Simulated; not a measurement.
# Simulated STM of honeycomb InSb on Pd(111)

Wanted: filled- and empty-state images of honeycomb InSb on Pd(111).

Program: an electronic-structure code. Level of theory: plane-wave DFT, PBE-D3(BJ), built-in PAW, in the first sound run; inputs show where later runs differ. Results are calculated unless marked as measured.

## Step 1: The structure

The cell holds 14 atoms: 12 Pd, 1 Sb and 1 In. Cell: a = 4.650 Å, b = 4.650 Å, c = 26.788 Å, α = 90.0°, β = 90.0°, γ = 120.0°. Vacuum lies along c.

## Step 2: Relaxing the slab

The structure is relaxed first, because levels and dipoles at a surface follow the positions of the outer atoms.

Input file input.yaml:

```yaml
crystal:
  lattice:
    - [4.65, 0.0, 0.0]
    - [-2.325, 4.0270181276, 0.0]
    - [0.0, 0.0, 26.7876776414]
  atoms:
    - { symbol: Pd, position: [0.0, 0.0, 0.3173100749] }
    - { symbol: Pd, position: [0.33333333, 0.66666667, 0.3173100749] }
    - { symbol: Pd, position: [0.66666667, 0.33333333, 0.3173100749] }
    - { symbol: Pd, position: [0.0, 0.33333333, 0.4011505846] }
    - { symbol: Pd, position: [0.33333333, 0.0, 0.4011505846] }
    - { symbol: Pd, position: [0.66666667, 0.66666667, 0.4011505846] }
    - { symbol: Pd, position: [0.0, 0.66666667, 0.4849910943] }
    - { symbol: Pd, position: [0.33333333, 0.33333333, 0.4849910943] }
    - { symbol: Pd, position: [0.66666667, 0.0, 0.4849910943] }
    - { symbol: Pd, position: [0.0, 0.0, 0.568831604] }
    - { symbol: Pd, position: [0.33333333, 0.66666667, 0.568831604] }
    - { symbol: Pd, position: [0.66666667, 0.33333333, 0.568831604] }
    - { symbol: Sb, position: [0.66666667, 0.33333333, 0.6546919773] }
    - { symbol: In, position: [0.33333333, 0.66666667, 0.6826899251] }
kpoints:
  mp_grid: { grid: [7, 7, 1] }
hamiltonian:
  xc: pbe
  dispersion: d3bj
scf:
  occupations: { method: fermi_dirac, width: 0.1 }
  convergence: { dr2_threshold: 1.0e-08 }
efield:
  axis: 3
  dipole_correction: true
  ramp_position: 0.97
  ramp_width: 0.06
relax:
  f_tol: 0.015
  max_steps: 90
  constraints: [{ sites: [0, 1, 2, 3, 4, 5] }]
output:
  write_potential: true
  write_density: true
  volumetric_format: npy
```

The run is started by

```
dft run input.yaml --threads 4 --pin off --max-ram 12288MiB --backend cpu --events-out ev --progress --plain --runs-dir out
```

Numbers of over 12 decimals in the logs are rounded to 6 here.

Log:

```text
Engine: dft, aarch64-unknown-linux-gnu
Pseudopotentials: kind: paw
Pseudopotential: Pd, paw, valence charge 18, recommended cutoff 420 eV (normal), Pd.paw
Pseudopotential: Sb, paw, valence charge 15, recommended cutoff 420 eV (normal), Sb.paw
Pseudopotential: In, paw, valence charge 13, recommended cutoff 420 eV (normal), In.paw
Functional definition: PBE
  parameter kappa = 0.804
  parameter beta = 0.066725
  exchange = pbe_x(kappa = kappa, mu = beta*pi^2/3)
  correlation = pbe_c(beta = beta)
Crystal: 14 atoms, lattice volume = 501.616 Å³
Basis set: ecut = 420 eV, 9863 PW (Γ), exchange–correlation on 64×64×360 points (8 copies of the dense FFT grid, shifted against one another)
Bands: 147, of which v1, the nominal top of the filled ones, is band 122 counted from 1 (121 counted from 0)
Symmetry: 3 space group operations
Space group: P3 (ITA 143), of the structure as read, at distance tolerance 7.9e-5 Å
k-points: 9 of 49 (time reversal used)
Non-local potential: Pd, projectors of the file, l = 0: 2, l = 1: 2, l = 2: 2, l = 3: 1
Non-local potential: Sb, projectors of the file, l = 0: 2, l = 1: 2, l = 2: 2, l = 3: 2
Non-local potential: In, projectors of the file, l = 0: 2, l = 1: 2, l = 2: 2, l = 3: 2
PAW form: soft (Blöchl's): semilocal exchange-correlation on the pseudo side does not see the compensation charge
PAW one-centre angular grid: Pd, 590 points (default); XC on 64 Gauss nodes
PAW one-centre angular grid: Sb, 590 points (default); XC on 64 Gauss nodes
PAW one-centre angular grid: In, 590 points (default); XC on 64 Gauss nodes
Initial density: superposition of atomic densities (neutral atoms: chi_scale 0, normalization atom), corrected by the library's trained network
Initial wavefunctions: pseudopotential atomic-orbital guess
Functional: x = pbe(κ = 0.804, μ = 0.219515), c = pbe(β = 0.066725)
SCF iter   1: F=—  HF=-95761.528952 eV  |F-HF|=—  |Δ(HF+E_count)|=         —  Δρ=8.09e-3  dr2=4.76e0  ethr=1.77e-3  p=0.173 e·Å  D=6.24e-2 V/Å  ΔV_dip=-1.67 eV  dr2_dipole=1.07e0  V_vac-E_F(+/−)=3.26/4.94 eV  ⟨swp⟩=7.3  Hψ=5732  notcnv=0  defer=60
efield: sawtooth ramp at fractional position 0.9700 (set: `efield.ramp_position`, or a place that a band, a saddle search or an elastic batch's reference lends), width 0.0600; the density the first Hamiltonian is built on has a dipole p = 0.173 e·Å; the dipole correction subtracts the counter field D = 6.24e-2 V/Å, which shifts the + side's vacuum level by -1.67 eV against the − side's; the planar-averaged density in the ramp window peaks in size at 3.0e-5 e/Å³
preconditioner: auto → LDOS  [metal: Δε(μ)=0.048 eV  Ē_g=9.604 eV  σ=0.100 eV  W_gap=0.12  n_scr=110 (ndim 8)  ℏωp=20.2 eV  f_vac=0.528  D(μ)=20.63/eV (n_scr^D=154)  β→1.0]
SCF iter   2: F=—  HF=-95761.431916 eV  |F-HF|=—  |Δ(HF+E_count)|=   9.70e-2  Δρ=5.40e-3  dr2=2.53e-1  ethr=1.77e-3  p=0.150 e·Å  D=5.42e-2 V/Å  ΔV_dip=-1.45 eV  dr2_dipole=5.13e-2  V_vac-E_F(+/−)=3.81/5.26 eV  ⟨swp⟩=2.0  Hψ=1590  notcnv=0  defer=96
SCF iter   3: F=—  HF=-95761.406295 eV  |F-HF|=—  |Δ(HF+E_count)|=   2.56e-2  Δρ=1.82e-3  dr2=1.32e-1  ethr=1.04e-4  p=0.145 e·Å  D=5.25e-2 V/Å  ΔV_dip=-1.41 eV  dr2_dipole=2.69e-4  V_vac-E_F(+/−)=3.77/5.18 eV  ⟨swp⟩=2.0  Hψ=1902  notcnv=0  defer=97
SCF iter   4: F=—  HF=-95761.401094 eV  |F-HF|=—  |Δ(HF+E_count)|=   5.20e-3  Δρ=1.38e-3  dr2=3.10e-2  ethr=5.39e-5  p=0.151 e·Å  D=5.44e-2 V/Å  ΔV_dip=-1.46 eV  dr2_dipole=1.07e-4  V_vac-E_F(+/−)=3.77/5.23 eV  ⟨swp⟩=2.0  Hψ=1734  notcnv=0  defer=97
SCF iter   5: F=—  HF=-95761.400186 eV  |F-HF|=—  |Δ(HF+E_count)|=   9.08e-4  Δρ=5.02e-4  dr2=4.44e-3  ethr=1.27e-5  p=0.150 e·Å  D=5.41e-2 V/Å  ΔV_dip=-1.45 eV  dr2_dipole=3.77e-4  V_vac-E_F(+/−)=3.79/5.24 eV  ⟨swp⟩=2.0  Hψ=1724  notcnv=0  defer=97
SCF iter   6: F=—  HF=-95761.399974 eV  |F-HF|=—  |Δ(HF+E_count)|=   2.12e-4  Δρ=1.87e-4  dr2=4.63e-4  ethr=1.82e-6  p=0.151 e·Å  D=5.43e-2 V/Å  ΔV_dip=-1.46 eV  dr2_dipole=5.08e-5  V_vac-E_F(+/−)=3.79/5.25 eV  ⟨swp⟩=2.0  Hψ=1722  notcnv=0  defer=97
SCF iter   7: F=—  HF=-95761.399974 eV  |F-HF|=—  |Δ(HF+E_count)|=  3.35e-10  Δρ=9.39e-5  dr2=1.21e-4  ethr=1.90e-7  p=0.151 e·Å  D=5.44e-2 V/Å  ΔV_dip=-1.46 eV  dr2_dipole=1.37e-6  V_vac-E_F(+/−)=3.79/5.25 eV  ⟨swp⟩=2.0  Hψ=1782  notcnv=0  defer=97
SCF iter   8: F=—  HF=-95761.399989 eV  |F-HF|=—  |Δ(HF+E_count)|=   1.43e-5  Δρ=4.33e-5  dr2=2.57e-5  ethr=4.97e-8  p=0.151 e·Å  D=5.44e-2 V/Å  ΔV_dip=-1.46 eV  dr2_dipole=2.62e-7  V_vac-E_F(+/−)=3.79/5.25 eV  ⟨swp⟩=1.3  Hψ=1293  notcnv=0  defer=97
SCF iter   9: F=—  HF=-95761.399963 eV  |F-HF|=—  |Δ(HF+E_count)|=   2.54e-5  Δρ=1.66e-5  dr2=3.24e-6  ethr=1.05e-8  p=0.151 e·Å  D=5.43e-2 V/Å  ΔV_dip=-1.46 eV  dr2_dipole=8.46e-8  V_vac-E_F(+/−)=3.79/5.25 eV  ⟨swp⟩=1.8  Hψ=1508  notcnv=0  defer=97
SCF iter  10: F=—  HF=-95761.400388 eV  |F-HF|=—  |Δ(HF+E_count)|=   4.25e-4  Δρ=3.92e-6  dr2=3.70e-7  ethr=1.33e-9  p=0.151 e·Å  D=5.43e-2 V/Å  ΔV_dip=-1.46 eV  dr2_dipole=1.28e-8  V_vac-E_F(+/−)=3.79/5.25 eV  ⟨swp⟩=2.0  Hψ=1732  notcnv=0  defer=95
SCF iter  11: F=—  HF=-95761.400388 eV  |F-HF|=—  |Δ(HF+E_count)|=   1.43e-7  Δρ=1.55e-6  dr2=4.42e-8  ethr=1.51e-10  p=0.151 e·Å  D=5.43e-2 V/Å  ΔV_dip=-1.46 eV  dr2_dipole=4.96e-9  V_vac-E_F(+/−)=3.79/5.25 eV  ⟨swp⟩=1.9  Hψ=1574  notcnv=0  defer=95
SCF iter  12: F=-95761.400388 eV  HF=-95761.400388 eV  |F-HF|=1.50e-8  |Δ(HF+E_count)|=   3.31e-8  Δρ=7.10e-7  dr2=9.11e-9  ethr=4.10e-12  p=0.151 e·Å  D=5.43e-2 V/Å  ΔV_dip=-1.46 eV  dr2_dipole=1.50e-9  V_vac-E_F(+/−)=3.79/5.25 eV  ⟨swp⟩=9.1  Hψ=8413  notcnv=0
SCF 1 converged in 12 iterations: F = -95761.400388 eV  dr2 = 9.11e-9
  greatest PAW one-centre occupation: 0.999 electrons in one spin orbital (limit 2), on the Pd atom at site 11 (counted from 0), in its partial waves of l = 0
relax step   1: F+E_penalty+E_count = -95761.40038825 eV  Δ(F+E_penalty+E_count) = +0.000e0 eV  max|allowed force component| = 3.059e0 eV/Å  Δτ_max = 0.0000 Å  (12 SCF iters, accepted)
Initial density: handed on by an earlier stage of this run
Initial wavefunctions: those handed on with the density
iter 1 solved again at ethr=1.17e-4 eV; its pass at ethr=3.10e-3 eV (dr2=2.85e-1 eV) is discarded
SCF iter   1: F=—  HF=-95761.864815 eV  |F-HF|=—  |Δ(HF+E_count)|=         —  Δρ=7.65e-3  dr2=2.73e-1  ethr=1.17e-4  p=0.151 e·Å  D=5.43e-2 V/Å  ΔV_dip=-1.46 eV  dr2_dipole=6.91e-3  V_vac-E_F(+/−)=3.80/5.25 eV  ⟨swp⟩=1.4  Hψ=5264  notcnv=0  defer=94
[...]
SCF iter   1: F=—  HF=-95761.962911 eV  |F-HF|=—  |Δ(HF+E_count)|=         —  Δρ=3.82e-3  dr2=7.91e-2  ethr=3.45e-4  p=0.118 e·Å  D=4.25e-2 V/Å  ΔV_dip=-1.14 eV  dr2_dipole=6.56e-3  V_vac-E_F(+/−)=4.12/5.25 eV  ⟨swp⟩=4.6  Hψ=3316  notcnv=0  defer=102
efield: sawtooth ramp at fractional position 0.9700 (set: `efield.ramp_position`, or a place that a band, a saddle search or an elastic batch's reference lends), width 0.0600; the density the first Hamiltonian is built on has a dipole p = 0.118 e·Å; the dipole correction subtracts the counter field D = 4.25e-2 V/Å, which shifts the + side's vacuum level by -1.14 eV against the − side's; the planar-averaged density in the ramp window peaks in size at 3.3e-6 e/Å³
preconditioner: auto → LDOS  [metal: Δε(μ)=0.041 eV  Ē_g=9.706 eV  σ=0.100 eV  W_gap=0.10  n_scr=110 (ndim 8)  ℏωp=20.2 eV  f_vac=0.523  D(μ)=20.48/eV (n_scr^D=154)  β→1.0]
SCF iter   2: F=—  HF=-95761.961188 eV  |F-HF|=—  |Δ(HF+E_count)|=   1.72e-3  Δρ=2.37e-3  dr2=3.76e-2  ethr=3.24e-5  p=0.110 e·Å  D=3.97e-2 V/Å  ΔV_dip=-1.06 eV  dr2_dipole=1.12e-3  V_vac-E_F(+/−)=4.20/5.26 eV  ⟨swp⟩=2.4  Hψ=2586  notcnv=0  defer=102
SCF iter   3: F=—  HF=-95761.950689 eV  |F-HF|=—  |Δ(HF+E_count)|=   1.05e-2  Δρ=6.14e-4  dr2=5.81e-3  ethr=1.54e-5  p=0.112 e·Å  D=4.04e-2 V/Å  ΔV_dip=-1.08 eV  dr2_dipole=3.08e-4  V_vac-E_F(+/−)=4.17/5.25 eV  ⟨swp⟩=2.4  Hψ=2228  notcnv=0  defer=102
SCF iter   4: F=—  HF=-95761.949851 eV  |F-HF|=—  |Δ(HF+E_count)|=   8.38e-4  Δρ=2.54e-4  dr2=5.09e-4  ethr=2.38e-6  p=0.112 e·Å  D=4.05e-2 V/Å  ΔV_dip=-1.08 eV  dr2_dipole=2.91e-5  V_vac-E_F(+/−)=4.17/5.25 eV  ⟨swp⟩=2.6  Hψ=1916  notcnv=0  defer=102
SCF iter   5: F=—  HF=-95761.949809 eV  |F-HF|=—  |Δ(HF+E_count)|=   4.21e-5  Δρ=8.79e-5  dr2=1.33e-4  ethr=2.09e-7  p=0.112 e·Å  D=4.04e-2 V/Å  ΔV_dip=-1.08 eV  dr2_dipole=3.20e-7  V_vac-E_F(+/−)=4.17/5.26 eV  ⟨swp⟩=2.0  Hψ=1920  notcnv=0  defer=102
SCF iter   6: F=—  HF=-95761.949805 eV  |F-HF|=—  |Δ(HF+E_count)|=   4.07e-6  Δρ=4.49e-5  dr2=2.27e-5  ethr=5.47e-8  p=0.112 e·Å  D=4.04e-2 V/Å  ΔV_dip=-1.08 eV  dr2_dipole=2.08e-7  V_vac-E_F(+/−)=4.17/5.25 eV  ⟨swp⟩=2.3  Hψ=1709  notcnv=0  defer=102
SCF iter   7: F=—  HF=-95761.949752 eV  |F-HF|=—  |Δ(HF+E_count)|=   5.29e-5  Δρ=1.76e-5  dr2=5.30e-6  ethr=9.32e-9  p=0.112 e·Å  D=4.04e-2 V/Å  ΔV_dip=-1.08 eV  dr2_dipole=5.72e-7  V_vac-E_F(+/−)=4.17/5.26 eV  ⟨swp⟩=2.1  Hψ=1736  notcnv=0  defer=102
SCF iter   8: F=—  HF=-95761.950161 eV  |F-HF|=—  |Δ(HF+E_count)|=   4.08e-4  Δρ=8.42e-6  dr2=9.45e-7  ethr=2.17e-9  p=0.112 e·Å  D=4.04e-2 V/Å  ΔV_dip=-1.08 eV  dr2_dipole=1.46e-7  V_vac-E_F(+/−)=4.17/5.26 eV  ⟨swp⟩=1.6  Hψ=1458  notcnv=0  defer=102
SCF iter   9: F=—  HF=-95761.950161 eV  |F-HF|=—  |Δ(HF+E_count)|=   2.89e-7  Δρ=3.68e-6  dr2=1.52e-7  ethr=3.87e-10  p=0.112 e·Å  D=4.04e-2 V/Å  ΔV_dip=-1.08 eV  dr2_dipole=4.86e-9  V_vac-E_F(+/−)=4.17/5.26 eV  ⟨swp⟩=1.7  Hψ=1500  notcnv=0  defer=102
SCF iter  10: F=—  HF=-95761.950161 eV  |F-HF|=—  |Δ(HF+E_count)|=   7.74e-8  Δρ=1.58e-6  dr2=3.31e-8  ethr=6.22e-11  p=0.112 e·Å  D=4.04e-2 V/Å  ΔV_dip=-1.08 eV  dr2_dipole=1.13e-10  V_vac-E_F(+/−)=4.17/5.26 eV  ⟨swp⟩=1.9  Hψ=1603  notcnv=0  defer=102
SCF iter  11: F=-95761.950161 eV  HF=-95761.950161 eV  |F-HF|=7.77e-9  |Δ(HF+E_count)|=   3.44e-8  Δρ=6.32e-7  dr2=5.70e-9  ethr=4.10e-12  p=0.112 e·Å  D=4.04e-2 V/Å  ΔV_dip=-1.08 eV  dr2_dipole=3.44e-10  V_vac-E_F(+/−)=4.17/5.26 eV  ⟨swp⟩=8.9  Hψ=8194  notcnv=0
SCF 12 converged in 11 iterations: F = -95761.950161 eV  dr2 = 5.70e-9
relax step  12: F+E_penalty+E_count = -95761.95016116 eV  Δ(F+E_penalty+E_count) = -3.130e-3 eV  max|allowed force component| = 3.256e-3 eV/Å  Δτ_max = 0.0380 Å  (11 SCF iters, accepted)
NSCF: frozen V_eff on 9 k-points
the band table was solved once a step of the walk had ended and its energy, with any forces and stress, was formed, with the checks that follow a solve (6744 applications of the Hamiltonian). They found nothing against the state; the energy, forces and stress were not computed again (output.eigenvalues in the input reference)
SCF converged after 11 iterations
Free energy (F): -95761.950161 eV
Harris-Foulkes:  -95761.950161 eV  (|F-HF|=7.77e-9)
Internal energy: -95761.288017 eV  (E = F + TS)
E sigma→0 (E₀):  -95761.619089 eV
Entropy (-TS):   -0.662145 eV (-47.296 meV/atom)
Fermi energy:    5.581968 eV
Dipole field:    D = 0.040354 V/Å  (p = 0.111867 e·Å, saw-weighted, corrected)
Work function:   Φ+ = 4.1741 eV   Φ− = 5.2550 eV
Levels:          The Fermi level and band energies are counted from a zero that moves with the ramp; work functions are not
--- Per-component energies (eV) ---
  E_band       = -5022.769577
  E_kinetic    = 6629.098213
  E_local      = -481043.429418  (includes V_loc(G=0)·N_el)
  E_nonlocal   = 3337.627495
  E_hartree    = 236771.515832
  E_xc         = -2380.985850
  E_vxc        = -2739.170813  (∫ρ·V_xc dr)
  E_paw        = -53736.852784  (= ΣΔE_a)
  E_vpaw       = -4757.414009  (= ΣTr[D̂ρ^β])
  E_aug_tail   = 0.002621  (compensation charges beyond the density's cutoff)
  E_efield     = 0.002257  (sawtooth field / dipole correction)
  E_vefield    = 7.494929  (∫n·V_field dr)
  E_ewald      = 194669.138208
  E_disp       = -7.404592  (pairwise vdW)
  E_smearing   = -0.662145  (= −TS)
  E_closure    = -0.000000  (closes the sum)
  Σ components = -95761.950161   (vs F -95761.950161, Δ=0.00e0)
--- Forces (eV/Å), atoms counted from 1 ---
  atom   1  Pd     0.00000000     0.00000000    -0.46278449
  atom   2  Pd    -0.00000000    -0.00000000    -0.44910626
  atom   3  Pd     0.00000000     0.00000000    -0.47999529
  atom   4  Pd     0.00984096     0.00582679     0.46458089
  atom   5  Pd     0.00012567    -0.01143591     0.46458089
  atom   6  Pd    -0.00996662     0.00560913     0.46458089
  atom   7  Pd    -0.00051444     0.00071899     0.00000540
  atom   8  Pd    -0.00036544    -0.00080501     0.00000540
  atom   9  Pd     0.00087988     0.00008603     0.00000540
  atom  10  Pd     0.00000000     0.00000000     0.00033208
  atom  11  Pd     0.00000000    -0.00000000    -0.00086438
  atom  12  Pd     0.00000000    -0.00000000    -0.00325626
  atom  13  Sb    -0.00000000     0.00000000    -0.00059865
  atom  14  In     0.00000000    -0.00000000     0.00254147
  max |Σ_I F_I| component: 2.71e-5 eV/Å
--- Band table (eV; the first three rows and the last of 9) ---
  k-point 0: bands = [... 118 lower, 5.1897, 5.2333, 5.2333, 5.3475, 5.3475, 5.4369, 5.4369, 5.9276, ... 21 higher]
  k-point 1: bands = [... 118 lower, 5.1648, 5.2424, 5.3356, 5.3826, 5.4736, 5.5902, 5.6183, 6.9406, ... 21 higher]
  k-point 2: bands = [... 118 lower, 5.2919, 5.3164, 5.3989, 5.4916, 5.6220, 5.7454, 6.2667, 7.1403, ... 21 higher]
  k-point 8: bands = [... 118 lower, 5.2272, 5.2395, 5.4286, 5.4450, 5.4846, 5.6138, 5.6893, 5.7811, ... 21 higher]
--- Relaxed structure (12 steps of the walk, 11 accepted, 0 SCFs on fresh bases) ---
  F+E_penalty+E_count = -95761.95016116 eV   max|allowed force component| = 3.256e-3 eV/Å
  atoms:
    - { symbol: Pd, position: [0.0, 0.0, 0.3173100749] }
    - { symbol: Pd, position: [0.333333, 0.666667, 0.3173100749] }
    - { symbol: Pd, position: [0.666667, 0.333333, 0.3173100749] }
    - { symbol: Pd, position: [0.0, 0.33333333, 0.4011505846] }
    - { symbol: Pd, position: [0.33333333, 0.0, 0.4011505846] }
    - { symbol: Pd, position: [0.66666667, 0.66666667, 0.4011505846] }
    - { symbol: Pd, position: [-0.00666258, 0.666357, 0.487252] }
    - { symbol: Pd, position: [0.333643, 0.326981, 0.487252] }
    - { symbol: Pd, position: [0.673019, 0.00666258, 0.487252] }
    - { symbol: Pd, position: [0, 0, 0.578605] }
    - { symbol: Pd, position: [0.333333, 0.666667, 0.567105] }
    - { symbol: Pd, position: [0.666667, 0.333333, 0.582021] }
    - { symbol: Sb, position: [0.666667, 0.333333, 0.683374] }
    - { symbol: In, position: [0.333333, 0.666667, 0.662511] }
```

The job ended after 3.8 min (4 threads of Arm Neoverse V2, shared host; peak memory 1.8 GiB; 15 min of CPU time).

The steps of the relaxation:

| step | energy less that of the first step (eV) | largest force component (eV/Å) |
| --- | --- | --- |
| 1 | 0.0000 | 3.0590 |
| 2 | -0.4102 | 0.3077 |
| 3 | -0.4511 | 0.2550 |
| 4 | -0.4589 | 0.0424 |
| 5 | -0.4630 | 0.0477 |
| 6 | -0.4700 | 0.1044 |
| 7 | -0.4808 | 0.1457 |
| 8 | -0.5221 | 0.2439 |
| 9 | -0.5348 | 0.4148 |
| 10 | -0.5466 | 0.1680 |
| 11 | -0.5240 | 0.6083 |
| 12 | -0.5498 | 0.0033 |

Relaxation step 11 was tried and not accepted.

Forces are held to the 3 operations that the run works with; a distortion that breaks them can't arise in this run.

The atoms that moved most (Å):

| atom | dx | dy | dz | length |
| --- | --- | --- | --- | --- |
| Sb13 | 0.000 | 0.000 | 0.768 | 0.768 |
| In14 | 0.000 | 0.000 | -0.541 | 0.541 |
| Pd12 | 0.000 | 0.000 | 0.353 | 0.353 |
| Pd10 | 0.000 | 0.000 | 0.262 | 0.262 |
| Pd7 | -0.030 | -0.001 | 0.061 | 0.068 |
| Pd8 | 0.016 | -0.026 | 0.061 | 0.068 |
| Pd9 | 0.014 | 0.027 | 0.061 | 0.068 |
| Pd11 | 0.000 | 0.000 | -0.046 | 0.046 |

Numbers from this step:

- energy at zero smearing: -95761.6191 eV
- work function, upper face: 4.174 eV
- work function, lower face: 5.255 eV
- dipole along the normal: 0.1119 e·Å
- step between the vacuum levels: -1.081 eV

The relaxation took 12 steps and lowered the energy by 0.55 eV; the largest force on the free atoms ends at 0.0033 eV/Å.

The work function of the upper face is 4.17 eV.

(Part 1 of 4 ends here.)

[Logs are printed without paths, hosts, clocks, repeated set-up lines and the standing remarks that a program may print on its own settings, such as how far it seeks lower states.]

[Hosts, paths, dates, database ids (printed as entryN), source tags and the programs' standing remarks are cut or masked in the printed files.]
